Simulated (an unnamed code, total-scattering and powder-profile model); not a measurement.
# A powder scan of TiB6

Simulated profile: kinematic lines, pseudo-Voigt shape with a Gaussian part from the instrument and a Lorentzian part 0.9λ/(D cos θ) + 4ε tan θ from the sample; no absorption or asymmetry.

Set-up: Cu Kα1+Kα2 X-rays, λ = 1.5406 Å (Kα1); 5° to 90° in steps of 0.01°; instrument width H² = U tan²θ + V tan θ + W with U = 0.0228, V = -0.00538, W = 0.00628 deg²; strongest peak 10000 counts, Poisson noise, background 0.5 % of it at low angle. The phase is pure TiB6. The structure is made up (other elements in a known structure type) and was relaxed with DFT (PBE) in that symmetry; it need not be stable. Peaks picked from the smoothed scan:

| 2θ (°) | height | FWHM (°) |
| --- | --- | --- |
| 21.925 | 12.3 | 0.393 |
| 31.201 | 100.0 | 0.430 |
| 38.458 | 45.3 | 0.456 |
| 44.709 | 21.6 | 0.485 |
| 50.313 | 30.1 | 0.522 |
| 55.533 | 6.4 | 0.536 |
| 65.065 | 3.3 | 0.599 |
| 69.564 | 17.9 | 0.652 |
| 73.909 | 11.8 | 0.668 |
| 78.194 | 4.0 | 0.694 |
| 86.587 | 1.3 | 0.715 |

Picked widths are read at half the prominence, so those of peaks with close neighbours or at the end of the range are artefacts. Each line has a Kα2 partner, which isn't picked apart here.

**Task.** Index the well-separated peaks and refine the cell.

On cubic axes (1/d² = (h² + k² + l²)/a²) the peaks free of neighbours at other d are 21.925° = 100, 31.201° = 110, 38.458° = 111, 44.709° = 200, 50.313° = 210, 55.533° = 211, 65.065° = 220, 69.564° = 221, 73.909° = 310, 78.194° = 311, 86.587° = 320. Least squares on the picked positions gives a = 4.0510 Å, r.m.s. 0.0104° in 2θ. Where Kα1 and Kα2 aren't resolved the maximum lies above the Kα1 position, which biases the cell low.

The simulation used a = 4.0539 Å in Pm-3m, with crystallites of 25 nm and microstrain 0.001; 11 lines above 0.2 % of the strongest lie in the range and 11 maxima were picked. The fitted edges miss the true ones by up to 0.0029 Å.

In the true structure no condition holds for general hkl: the lattice is primitive. The space group sets no further condition on zones or rows. Absences alone leave P23, Pm-3, P432, P-43m and Pm-3m; intensities must choose among them.

The run (unnamed code, cell relaxation, PBE, TiB6, 7 atoms, k-mesh 6×6×6, cutoff 420 eV) took 1.8 s on 4 threads of AMD EPYC 9B45 (Zen 5), shared host.

[A formula made up here can match a known compound.]
